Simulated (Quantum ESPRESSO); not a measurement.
# Carriers in CdH2 (invented, CdI2 type), part 4 of 6

Wanted: the gap, valleys, effective masses and constant-relaxation-time transport of CdH2 (invented, CdI2 type).

Quantum ESPRESSO 7.5; DFT PBE, scalar-relativistic, plane waves, SG15 norm-conserving pseudopotentials.

So far, gap on the ground-state mesh (eV): step 2 (a first look on a coarse mesh) 1.66; step 3 (relaxation) 1.63. The relaxed cell has a = 3.170, c = 5.156 Å (conventional setting).

## (5) Band mesh and path

Transport needs the bands over the whole zone. They are solved at fixed density on 18×18×8 points, with empty bands.

Input file nscf.in:

```
 &control
  verbosity = 'high'
    calculation='nscf',
    prefix='x',
    outdir='./tmp',
    pseudo_dir='./pseudo',
 /
 &system
  nbnd = 20
    ibrav=0,
    nat=3,
    ntyp=2,
    ecutwfc=60.0,
    occupations='fixed',
 /
 &electrons
  diago_full_acc = .true.
  diago_thr_init = 1.0d-9
    conv_thr=1.0d-12,
    mixing_beta=0.7,
    electron_maxstep=100,
 /
ATOMIC_SPECIES
 Cd    112.4140  Cd.upf
 H       1.0080  H.upf
CELL_PARAMETERS angstrom
     3.169670941    0.000000000    0.000000000
    -1.584835470    2.745015557    0.000000000
     0.000000000    0.000000000    5.156278578
ATOMIC_POSITIONS crystal
 Cd     0.000000000   0.000000000   0.000000000
 H      0.333333333   0.666666667   0.197676118
 H      0.666666667   0.333333333   0.802323882
K_POINTS automatic
 18 18 8 0 0 0
```

Run with:

```
OMP_NUM_THREADS=1 mpirun -n 4 pw.x -nk 4 -in nscf.in > nscf.out
```

The log of the run:

```text
[banner, memory and clock lines left out]
Program PWSCF v.7.5

     Atomic positions and unit cell read from directory:
     ./tmp/x.save/

     Message from routine setup:
     using ibrav=0 with symmetry is DISCOURAGED, use correct ibrav instead

     G-vector sticks info

     bravais-lattice index     =            0
     lattice parameter (alat)  =       5.9898  a.u.
     unit-cell volume          =     302.7554 (a.u.)^3
     number of atoms/cell      =            3
     number of atomic types    =            2
     number of electrons       =        22.00
     number of Kohn-Sham states=           20
     kinetic-energy cutoff     =      60.0000  Ry
     charge density cutoff     =     240.0000  Ry
     Exchange-correlation= PBE
                           (   1   4   3   4   0   0   0)

     celldm(1)=   5.989810  celldm(2)=   0.000000  celldm(3)=   0.000000
     celldm(4)=   0.000000  celldm(5)=   0.000000  celldm(6)=   0.000000

     crystal axes: (cart. coord. in units of alat)
               a(1) = (   1.000000   0.000000   0.000000 )
               a(2) = (  -0.500000   0.866025   0.000000 )
               a(3) = (   0.000000   0.000000   1.626755 )

     reciprocal axes: (cart. coord. in units 2 pi/alat)
               b(1) = (  1.000000  0.577350 -0.000000 )
               b(2) = (  0.000000  1.154701  0.000000 )
               b(3) = (  0.000000 -0.000000  0.614721 )

     PseudoPot. # 1 for Cd read from file:
     ./pseudo/Cd.upf
     Pseudo is Norm-conserving, Zval = 20.0
     Using radial grid of  602 points,  6 beta functions with:
                l(1) =   0
                l(2) =   0
                l(3) =   1
                l(4) =   1
                l(5) =   2
                l(6) =   2

     PseudoPot. # 2 for H  read from file:
     ./pseudo/H.upf
     Pseudo is Norm-conserving, Zval =  1.0
     Using radial grid of  602 points,  2 beta functions with:
                l(1) =   0
                l(2) =   0

     atomic species   valence    mass     pseudopotential
     Cd               20.00   112.41400     Cd( 1.00)
     H                 1.00     1.00800     H ( 1.00)

     12 Sym. Ops., with inversion, found

   Cartesian axes

     site n.     atom                  positions (alat units)
         1        Cd     tau(   1) = (   0.0000000   0.0000000   0.0000000  )
         2        H      tau(   2) = (  -0.0000000   0.5773503   0.3215706  )
         3        H      tau(   3) = (   0.5000000   0.2886751   1.3051845  )

   Crystallographic axes

     site n.     atom                  positions (cryst. coord.)
         1        Cd     tau(   1) = (  0.0000000  0.0000000  0.0000000  )
         2        H      tau(   2) = (  0.3333333  0.6666667  0.1976761  )
         3        H      tau(   3) = (  0.6666667  0.3333333  0.8023239  )

     number of k points=   266
                       cart. coord. in units 2pi/alat
        k(    1) = (   0.0000000   0.0000000   0.0000000), wk =   0.0007716
        k(    2) = (   0.0000000   0.0000000   0.0768401), wk =   0.0015432
        k(    3) = (   0.0000000   0.0000000   0.1536802), wk =   0.0015432
        k(    4) = (   0.0000000   0.0000000   0.2305202), wk =   0.0015432
        k(    5) = (   0.0000000   0.0000000  -0.3073603), wk =   0.0007716
        k(    6) = (   0.0000000   0.0641500   0.0000000), wk =   0.0046296
        [...]

                       cryst. coord.
        k(    1) = (   0.0000000   0.0000000   0.0000000), wk =   0.0007716
        k(    2) = (   0.0000000   0.0000000   0.1250000), wk =   0.0015432
        k(    3) = (   0.0000000   0.0000000   0.2500000), wk =   0.0015432
        k(    4) = (   0.0000000   0.0000000   0.3750000), wk =   0.0015432
        k(    5) = (   0.0000000   0.0000000  -0.5000000), wk =   0.0007716
        k(    6) = (   0.0000000   0.0555556   0.0000000), wk =   0.0046296
        [...]

     Dense  grid:    19027 G-vectors     FFT dimensions: (  30,  30,  50)

     Dynamical RAM for                 wfc:       0.73 MB

     Dynamical RAM for     wfc (w. buffer):       0.73 MB

     Dynamical RAM for           str. fact:       0.58 MB

     Dynamical RAM for           local pot:       0.00 MB

     Dynamical RAM for          nlocal pot:       0.80 MB

     Dynamical RAM for                qrad:       2.49 MB

     Dynamical RAM for          rho,v,vnew:       1.90 MB

     Dynamical RAM for           G-vectors:       1.23 MB

     Dynamical RAM for          h,s,v(r/c):       0.07 MB

     Dynamical RAM for          <psi|beta>:       0.01 MB

     Dynamical RAM for                 psi:       1.45 MB

     Dynamical RAM for                hpsi:       1.45 MB

     Dynamical RAM for      wfcinit/wfcrot:       1.46 MB

     The potential is recalculated from file :
     ./tmp/x.save/charge-density

     Starting wfcs are random

     Band Structure Calculation
     Davidson diagonalization with overlap

     Computing kpt #:     1  of    67 on this pool

     Computing kpt #:     2  of    67 on this pool

     Computing kpt #:     3  of    67 on this pool

     Computing kpt #:     4  of    67 on this pool

     Computing kpt #:     5  of    67 on this pool

     Computing kpt #:     6  of    67 on this pool

     Computing kpt #:     7  of    67 on this pool

     Computing kpt #:     8  of    67 on this pool

     Computing kpt #:     9  of    67 on this pool

     Computing kpt #:    10  of    67 on this pool

     Computing kpt #:    11  of    67 on this pool

     Computing kpt #:    12  of    67 on this pool

     Computing kpt #:    13  of    67 on this pool

     Computing kpt #:    14  of    67 on this pool

     Computing kpt #:    15  of    67 on this pool

     Computing kpt #:    16  of    67 on this pool

[...]
Computing kpt #:    60  of    67 on this pool

     Computing kpt #:    61  of    67 on this pool

     Computing kpt #:    62  of    67 on this pool

     Computing kpt #:    63  of    67 on this pool

     Computing kpt #:    64  of    67 on this pool

     Computing kpt #:    65  of    67 on this pool

     Computing kpt #:    66  of    67 on this pool

     Computing kpt #:    67  of    67 on this pool

     ethr =  1.00E-09,  avg # of iterations = 27.7

     End of band structure calculation

          k = 0.0000 0.0000 0.0000 (  2359 PWs)   bands (ev):

   -96.3789 -57.4162 -57.4162 -57.4148  -3.2449  -2.4769  -2.4769  -1.9727
    -1.9727  -1.5057   2.8196   9.9561  15.1299  15.9687  19.8027  19.8027
    22.0879  22.0879  23.6225  24.9131

          k = 0.0000 0.0000 0.0768 (  2382 PWs)   bands (ev):

   -96.3789 -57.4162 -57.4162 -57.4148  -3.2414  -2.4768  -2.4768  -1.9728
    -1.9728  -1.4774   2.6991  10.2197  15.0315  16.0421  19.8354  19.8354
    22.1327  22.1327  22.4416  24.5059

          k = 0.0000 0.0000 0.1537 (  2394 PWs)   bands (ev):

   -96.3789 -57.4162 -57.4162 -57.4148  -3.2333  -2.4768  -2.4768  -1.9732
    -1.9732  -1.4043   2.4204  10.9114  14.7292  16.2794  19.9175  19.9175
    20.6948  22.2591  22.2591  24.1009

          k = 0.0000 0.0000 0.2305 (  2412 PWs)   bands (ev):

   -96.3789 -57.4162 -57.4162 -57.4148  -3.2254  -2.4767  -2.4767  -1.9735
    -1.9735  -1.3235   2.1529  11.7782  14.2499  16.6904  19.2039  20.0043
    20.0043  22.4283  22.4283  23.8091

     [... levels at further points cut ...]
          k =-0.2778 0.5453-0.2305 (  2357 PWs)   bands (ev):

   -96.3772 -57.4349 -57.4305 -57.4120  -2.8834  -2.5895  -2.3783  -2.2049
    -1.9845   3.4478   4.6221   7.3500  10.4186  11.2969  12.1355  17.9935
    19.0396  20.9589  21.7538  22.8490

     highest occupied, lowest unoccupied level (ev):     5.2578    6.8923

     XML data file, pseudopotentials, collected wavefunctions
```

Elapsed: 28 s, on 4 MPI ranks of Arm Neoverse V1, shared host; peak memory 0.09 GiB; 1.9 min of CPU time.

This step gave:

* gap on the band mesh: 1.635 eV

## (6) Bands along a path

Eigenvalues along a path through the zone show the dispersion between the points of the mesh.

A path through the symmetry points, for the eye.

bands.in, as its differences from nscf.in of step 5:

```diff
@@ -2,3 +2,3 @@
   verbosity = 'high'
-    calculation='nscf',
+    calculation='bands',
     prefix='x',
@@ -33,3 +33,12 @@
  H      0.666666667   0.333333333   0.802323882
-K_POINTS automatic
- 18 18 8 0 0 0
+K_POINTS crystal
+ 75
+   0.000000000  0.000000000  0.000000000 1
+   0.062500000  0.000000000  0.000000000 1
+   0.125000000  0.000000000  0.000000000 1
+   0.187500000  0.000000000  0.000000000 1
+   0.250000000  0.000000000  0.000000000 1
+   0.312500000  0.000000000  0.000000000 1
+   0.375000000  0.000000000  0.000000000 1
+   0.437500000  0.000000000  0.000000000 1
+      [... 67 more points cut here ...]
```

Run with:

```
OMP_NUM_THREADS=1 mpirun -n 4 pw.x -nk 4 -in bands.in > bands.out
```

The log of the run:

```text
[banner, memory and clock lines left out]
Program PWSCF v.7.5

     Atomic positions and unit cell read from directory:
     ./tmp/x.save/

     Message from routine setup:
     using ibrav=0 with symmetry is DISCOURAGED, use correct ibrav instead

     G-vector sticks info

     bravais-lattice index     =            0
     lattice parameter (alat)  =       5.9898  a.u.
     unit-cell volume          =     302.7554 (a.u.)^3
     number of atoms/cell      =            3
     number of atomic types    =            2
     number of electrons       =        22.00
     number of Kohn-Sham states=           20
     kinetic-energy cutoff     =      60.0000  Ry
     charge density cutoff     =     240.0000  Ry
     Exchange-correlation= PBE
                           (   1   4   3   4   0   0   0)

     celldm(1)=   5.989810  celldm(2)=   0.000000  celldm(3)=   0.000000
     celldm(4)=   0.000000  celldm(5)=   0.000000  celldm(6)=   0.000000

     crystal axes: (cart. coord. in units of alat)
               a(1) = (   1.000000   0.000000   0.000000 )
               a(2) = (  -0.500000   0.866025   0.000000 )
               a(3) = (   0.000000   0.000000   1.626755 )

     reciprocal axes: (cart. coord. in units 2 pi/alat)
               b(1) = (  1.000000  0.577350 -0.000000 )
               b(2) = (  0.000000  1.154701  0.000000 )
               b(3) = (  0.000000 -0.000000  0.614721 )

     PseudoPot. # 1 for Cd read from file:
     ./pseudo/Cd.upf
     Pseudo is Norm-conserving, Zval = 20.0
     Using radial grid of  602 points,  6 beta functions with:
                l(1) =   0
                l(2) =   0
                l(3) =   1
                l(4) =   1
                l(5) =   2
                l(6) =   2

     PseudoPot. # 2 for H  read from file:
     ./pseudo/H.upf
     Pseudo is Norm-conserving, Zval =  1.0
     Using radial grid of  602 points,  2 beta functions with:
                l(1) =   0
                l(2) =   0

     atomic species   valence    mass     pseudopotential
     Cd               20.00   112.41400     Cd( 1.00)
     H                 1.00     1.00800     H ( 1.00)

     12 Sym. Ops., with inversion, found

   Cartesian axes

     site n.     atom                  positions (alat units)
         1        Cd     tau(   1) = (   0.0000000   0.0000000   0.0000000  )
         2        H      tau(   2) = (  -0.0000000   0.5773503   0.3215706  )
         3        H      tau(   3) = (   0.5000000   0.2886751   1.3051845  )

   Crystallographic axes

     site n.     atom                  positions (cryst. coord.)
         1        Cd     tau(   1) = (  0.0000000  0.0000000  0.0000000  )
         2        H      tau(   2) = (  0.3333333  0.6666667  0.1976761  )
         3        H      tau(   3) = (  0.6666667  0.3333333  0.8023239  )

     number of k points=    75
                       cart. coord. in units 2pi/alat
        k(    1) = (   0.0000000   0.0000000   0.0000000), wk =   0.0266667
        k(    2) = (   0.0625000   0.0360844   0.0000000), wk =   0.0266667
        k(    3) = (   0.1250000   0.0721688   0.0000000), wk =   0.0266667
        k(    4) = (   0.1875000   0.1082532   0.0000000), wk =   0.0266667
        k(    5) = (   0.2500000   0.1443376   0.0000000), wk =   0.0266667
        k(    6) = (   0.3125000   0.1804220   0.0000000), wk =   0.0266667
        [...]

                       cryst. coord.
        k(    1) = (   0.0000000   0.0000000   0.0000000), wk =   0.0266667
        k(    2) = (   0.0625000   0.0000000   0.0000000), wk =   0.0266667
        k(    3) = (   0.1250000   0.0000000   0.0000000), wk =   0.0266667
        k(    4) = (   0.1875000   0.0000000   0.0000000), wk =   0.0266667
        k(    5) = (   0.2500000   0.0000000   0.0000000), wk =   0.0266667
        k(    6) = (   0.3125000   0.0000000   0.0000000), wk =   0.0266667
        [...]

     Dense  grid:    19027 G-vectors     FFT dimensions: (  30,  30,  50)

     Dynamical RAM for                 wfc:       0.73 MB

     Dynamical RAM for     wfc (w. buffer):       0.73 MB

     Dynamical RAM for           str. fact:       0.58 MB

     Dynamical RAM for           local pot:       0.00 MB

     Dynamical RAM for          nlocal pot:       0.80 MB

     Dynamical RAM for                qrad:       2.49 MB

     Dynamical RAM for          rho,v,vnew:       1.90 MB

     Dynamical RAM for           G-vectors:       1.23 MB

     Dynamical RAM for          h,s,v(r/c):       0.07 MB

     Dynamical RAM for          <psi|beta>:       0.01 MB

     Dynamical RAM for                 psi:       1.45 MB

     Dynamical RAM for                hpsi:       1.45 MB

     Dynamical RAM for      wfcinit/wfcrot:       1.46 MB

     The potential is recalculated from file :
     ./tmp/x.save/charge-density

     Starting wfcs are random

     Band Structure Calculation
     Davidson diagonalization with overlap

     Computing kpt #:     1  of    19 on this pool

     Computing kpt #:     2  of    19 on this pool

     Computing kpt #:     3  of    19 on this pool

     Computing kpt #:     4  of    19 on this pool

     Computing kpt #:     5  of    19 on this pool

     Computing kpt #:     6  of    19 on this pool

     Computing kpt #:     7  of    19 on this pool

     Computing kpt #:     8  of    19 on this pool

     Computing kpt #:     9  of    19 on this pool

     Computing kpt #:    10  of    19 on this pool

     Computing kpt #:    11  of    19 on this pool

     Computing kpt #:    12  of    19 on this pool

     Computing kpt #:    13  of    19 on this pool

     Computing kpt #:    14  of    19 on this pool

     Computing kpt #:    15  of    19 on this pool

     Computing kpt #:    16  of    19 on this pool

     Computing kpt #:    17  of    19 on this pool

     Computing kpt #:    18  of    19 on this pool

     Computing kpt #:    19  of    19 on this pool

     ethr =  1.00E-09,  avg # of iterations = 29.0

     End of band structure calculation

          k = 0.0000 0.0000 0.0000 (  2359 PWs)   bands (ev):

   -96.3789 -57.4162 -57.4162 -57.4148  -3.2449  -2.4769  -2.4769  -1.9727
    -1.9727  -1.5057   2.8196   9.9561  15.1299  15.9687  19.8027  19.8027
    22.0879  22.0879  23.6225  24.9131

          k = 0.0625 0.0361 0.0000 (  2365 PWs)   bands (ev):

   -96.3788 -57.4171 -57.4164 -57.4147  -3.1872  -2.4989  -2.4510  -2.0123
    -1.9771  -1.4713   2.9339  10.0193  14.9566  15.5928  19.2083  19.2431
    22.7149  22.7271  23.7676  24.2101

          k = 0.1250 0.0722 0.0000 (  2377 PWs)   bands (ev):

   -96.3787 -57.4196 -57.4171 -57.4144  -3.0392  -2.5521  -2.3764  -2.1130
    -1.9895  -1.3573   3.2556  10.2083  14.1714  14.8616  18.1683  18.5173
    22.6104  23.3648  23.5884  24.4777

          k = 0.1875 0.1083 0.0000 (  2383 PWs)   bands (ev):

   -96.3784 -57.4235 -57.4181 -57.4140  -2.9236  -2.5510  -2.2629  -2.2339
    -2.0076  -1.1297   3.7314  10.5193  12.7165  14.2180  17.1356  17.9859
    21.2819  22.6389  23.6494  24.4108

     [... levels at further points cut ...]
          k = 0.3333 0.5774 0.0000 (  2400 PWs)   bands (ev):

   -96.3772 -57.4329 -57.4329 -57.4120  -2.7369  -2.7369  -2.2873  -2.2873
    -2.0077   4.0577   4.0577   6.8923  12.0436  12.0436  12.5944  15.9233
    15.9233  17.3174  25.8183  25.8183

     XML data file, pseudopotentials, collected wavefunctions
```

Run time: 8.8 s. Hardware: 4 MPI ranks; peak memory 0.09 GiB.

The electronic bands at the labelled points (eV, zero at the Fermi or highest occupied level of the dense run; v1 is the highest filled band, c1 the lowest empty one):

| point | v2 | v1 | c1 | c2 | c3 | c4 |
| --- | --- | --- | --- | --- | --- | --- |
| Γ | -6.76 | -2.44 | 4.70 | 9.87 | 10.71 | 14.54 |
| halfway | -5.99 | -0.97 | 5.62 | 5.96 | 8.22 | 10.96 |
| M | -3.48 | -0.92 | 3.66 | 4.87 | 8.62 | 9.13 |
| halfway | -2.75 | -0.79 | 2.93 | 5.45 | 7.19 | 8.88 |
| K | -1.20 | -1.20 | 1.64 | 6.79 | 6.79 | 7.34 |
| halfway | -5.56 | -0.61 | 5.55 | 6.24 | 6.53 | 10.04 |
| Γ | -6.76 | -2.44 | 4.70 | 9.87 | 10.71 | 14.54 |
| halfway | -6.66 | -2.84 | 5.65 | 9.47 | 11.02 | 14.66 |
| A | -6.54 | -3.21 | 7.03 | 8.64 | 11.78 | 13.21 |
| halfway | -5.78 | -1.68 | 5.58 | 7.05 | 9.79 | 11.20 |
| L | -3.35 | -0.78 | 3.09 | 3.71 | 9.33 | 10.33 |
| halfway | -2.62 | -0.67 | 2.80 | 4.26 | 6.53 | 8.62 |
| H | -1.10 | -1.10 | 1.92 | 5.79 | 5.79 | 5.81 |
| halfway | -5.36 | -1.28 | 5.72 | 5.79 | 8.83 | 10.72 |
| A | -6.54 | -3.21 | 7.03 | 8.64 | 11.78 | 13.21 |
| jump to L | -3.35 | -0.78 | 3.09 | 3.71 | 9.33 | 10.33 |
| halfway | -3.42 | -0.85 | 3.34 | 4.25 | 9.23 | 9.28 |
| M | -3.48 | -0.92 | 3.66 | 4.87 | 8.62 | 9.13 |
| jump to H | -1.10 | -1.10 | 1.92 | 5.79 | 5.79 | 5.81 |
| halfway | -1.15 | -1.15 | 1.76 | 6.21 | 6.21 | 6.48 |
| K | -1.20 | -1.20 | 1.64 | 6.79 | 6.79 | 7.34 |

The electronic bands as a text plot (rows in eV, shown from -6.8 to 5.8 only):

```
    5.6 |   +  +   +   +++++          + +     ++   ++        +
    5.0 | ++    +++         ++ ++             + + +         +
    4.5 |+   +                +        + +   +   ++       ++
    4.0 |               ++                 ++            +
    3.5 |     +++++                       +               +++
    2.9 |          +   +                +++++    +       +
    2.4 |                                    ++ +
    1.9 |           +++                        +             ++++
    1.4 |
    0.8 |
    0.3 |
   -0.2 |    **       ****                      **
   -0.7 |   *  ******     *             *******   *      ****
   -1.3 |            *     *           *       *   **        ****
   -1.8 | **        *       *         *       *      *
   -2.3 |*            *      ***     *       *  *
   -2.8 |         **            **  *       *         **
   -3.4 |       **     *          **      **     *      *****
   -3.9 |      *                         *
   -4.4 |     *         **              *         *
   -4.9 |
   -5.5 |    *            *            *           **
   -6.0 |   *              *         **              *
   -6.5 |***                *********                 ***
         Γ      M    K        Γ   A       L    H       A|L M|H  K
```

On this path the gap is indirect, 1.63 eV, with the valence top between K and Γ and the conduction bottom at K. The least direct gap is 2.47 eV.

[end of part 4 of 6]

[Launcher and loader lines and one remark on files are left out of these logs.]

[Logs are printed without paths, hosts, clocks, repeated set-up lines and the standing remarks that a program may print on its own settings, such as how far it seeks lower states.]

[Hosts, paths, dates, database ids (printed as entryN), source tags and the programs' standing remarks are cut or masked in the printed files.]
